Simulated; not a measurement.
# Simulated STM of 1T-CdBrI, 3 layers, AB

Wanted: filled- and empty-state images of 1T-CdBrI, 3 layers, AB.

Main program and level: unnamed code; plane-wave DFT, PBE-D4, built-in PAW, in the first sound run; inputs show where later runs differ.

## (1) Set-up

The cell holds 9 atoms: 3 I, 3 Cd and 3 Br. Cell: a = 4.200 Å, b = 4.200 Å, c = 57.579 Å, α = 90.0°, β = 90.0°, γ = 120.0°. Vacuum lies along c.

## (2) Relaxation

The starting cell is a guess, so the in-plane lattice and the atoms are relaxed first, with the slab cut off from its images along the normal.

Input file input.yaml:

```yaml
crystal:
  lattice:
    - [4.2, 0.0, 0.0]
    - [-2.1, 3.6373066959, 0.0]
    - [0.0, 0.0, 57.5792694552]
  atoms:
    - { symbol: I, position: [0.6666666667, 0.3333333333, 0.384687062] }
    - { symbol: Cd, position: [0.0, 0.0, 0.4082279043] }
    - { symbol: Br, position: [0.3333333333, 0.6666666667, 0.4239330703] }
    - { symbol: I, position: [0.0, 0.0, 0.4803769959] }
    - { symbol: Cd, position: [0.3333333333, 0.6666666667, 0.5039178381] }
    - { symbol: Br, position: [0.6666666667, 0.3333333333, 0.5196230041] }
    - { symbol: I, position: [0.6666666667, 0.3333333333, 0.5760669297] }
    - { symbol: Cd, position: [0.0, 0.0, 0.5996077719] }
    - { symbol: Br, position: [0.3333333333, 0.6666666667, 0.615312938] }
  periodic: [true, true, false]
kpoints:
  mp_grid: { grid: [8, 8, 1] }
hamiltonian:
  xc: pbe
  dispersion: d4
scf:
  occupations: { method: fermi_dirac, width: 0.05 }
  convergence: { dr2_threshold: 1.0e-09 }
relax:
  f_tol: 0.015
  max_steps: 90
  cell: {}
output:
  write_potential: true
  write_density: true
  volumetric_format: npy
```

The run is started by

```
$ dft run input.yaml --threads 4 --pin off --max-ram 12288MiB --backend cpu --events-out ev --progress --plain --runs-dir out
```

The runs that follow: images and spectra; another functional: hamiltonian.xc = "r2scan"; another functional: hamiltonian.xc = "lda"; varying the input; A changed input: scf.n_extra_bands = 32. Settings of the main run: cutoff 420 eV, 18×18×1 k-mesh, Fermi-Dirac occupations, smearing width 0.05 eV, surface 1T-CdBrI, 3 layers, AB, biases (-1, -1.5, -2.5, 1, 1.5, 2.5) V, heights (3, 5) Å.

Q: Predict the filled states, sample bias -2.5 V, setpoint the mean density at 3 Å; and empty states, sample bias +1 V, setpoint the mean density at 5 Å.

The bright spots lie over Br in the filled states and over Br in the empty states, with corrugations from 0.042 to 0.69 Å. Atoms moved by up to 2.1 Å in the relaxation, so the end structure is to be read from its coordinates and not from the name. Between 3 and 5 Å the density falls as exp(−2κz) with κ from 0.99 to 2.15 Å⁻¹, so the current drops by a factor of 7.3 to 74 per ångström.

```
ionisation energy, upper face                                       : 6.48 eV
filled states, sample bias -1.5 V, setpoint the mean density at 3 Å : corrugation 0.39 Å, highest over Br
filled states, sample bias -1.5 V, setpoint the mean density at 5 Å : corrugation 0.11 Å, highest over Br
filled states, sample bias -2.5 V, setpoint the mean density at 3 Å : corrugation 0.69 Å, highest over Br
filled states, sample bias -2.5 V, setpoint the mean density at 5 Å : corrugation 0.25 Å, highest over Br
empty states, sample bias +1 V, setpoint the mean density at 3 Å    : corrugation 0.23 Å, highest over Br
empty states, sample bias +1 V, setpoint the mean density at 5 Å    : corrugation 0.042 Å, highest over Br
empty states, sample bias +1.5 V, setpoint the mean density at 3 Å  : corrugation 0.25 Å, highest over Br
empty states, sample bias +1.5 V, setpoint the mean density at 5 Å  : corrugation 0.055 Å, highest over Br
empty states, sample bias +2.5 V, setpoint the mean density at 3 Å  : corrugation 0.29 Å, highest over Br
empty states, sample bias +2.5 V, setpoint the mean density at 5 Å  : corrugation 0.076 Å, highest over Br
```

Biases count from the Fermi level of the run, which lies in the gap, so windows that don't reach a band edge give no image. The Tersoff-Hamann model takes an s-wave tip and leaves out forces between tip and sample. Spin-orbit coupling is left out, which matters for the bands of elements this heavy.

Wall times in the study that this comes from, which may hold more runs than are used here (CdIBr, 9 atoms), all on 4 threads of Arm Neoverse V1, shared host:

| run | level | k-mesh | cutoff | wall time |
| --- | --- | --- | --- | --- |
| cell relaxation | PBE-D4 | 8×8×1 | 420 eV | 6.1 min |
| SCF and DOS | PBE-D4 | 18×18×1 | 420 eV | 70 s |
| SCF | r2SCAN | 18×18×1 | 500 eV | 2.8 min |
| SCF | LDA | 18×18×1 | 420 eV | 67 s |
| SCF (altered settings) | PBE-D4 | 4×4×1 | 420 eV | 8.6 s |
| SCF (altered settings) | PBE-D4 | 18×18×1 | 420 eV | 75 s |

[Logs are printed without paths, hosts, clocks, repeated set-up lines and the standing remarks that a program may print on its own settings, such as how far it seeks lower states.]

[Hosts, paths, dates, database ids (printed as entryN), source tags and the programs' standing remarks are cut or masked in the printed files.]
